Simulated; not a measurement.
# Calculated records

```
Stack of 1T-CdCl2 under 1T-PtSe2, shifted by two thirds of the diagonal in a per
1.0
     3.75020    0.00000    0.00000
    -1.87510    3.24777    0.00000
     0.00000    0.00000   27.23495
Cl Cd Se Pt
2 1 2 1
Direct
  0.66667 0.33333 0.33046
  0.33333 0.66667 0.44099
  0.00000 0.00000 0.38577
  0.33333 0.66667 0.57417
  0.00000 0.00000 0.66954
  0.66667 0.33333 0.62180
# method: plane-wave DFT, PBE-D3(BJ), built-in PAW (and 1 further level or step)
# program: unnamed code
# settings of one run: cutoff 420 eV, 12×12×1 k-mesh, smearing width 0.02585 eV, 2 layers, PAW set soft 2
# cost: 4 runs, 16 min in all on 2 threads of Intel Xeon at 2.50GHz (Skylake/Cascade Lake), shared host (the runs of this entry)
# notes: The program’s warnings: xc potential rough in thin density. Semilocal functionals give gaps that are too small, and excitons are not included. Spin-orbit coupling is left out, which matters for the bands of elements this heavy.
# gap without field: 1.37 eV
# ionisation energy, upper face: 5.70 eV
# electron affinity, upper face: 4.33 eV
# step between the vacuum levels: 0.0327 eV
# equivalent conductor thickness, atoms held: 9.16 Å
```

[Logs are printed without paths, hosts, clocks, repeated set-up lines and the standing remarks that a program may print on its own settings, such as how far it seeks lower states.]

[Hosts, paths, dates, database ids (printed as entryN), source tags and the programs' standing remarks are cut or masked in the printed files.]

[Maps of the electrostatic potential energy from the program leave out the sawtooth potential of an applied field or a dipole correction, so their vacuum need not be flat; planar profiles and work functions include it.]
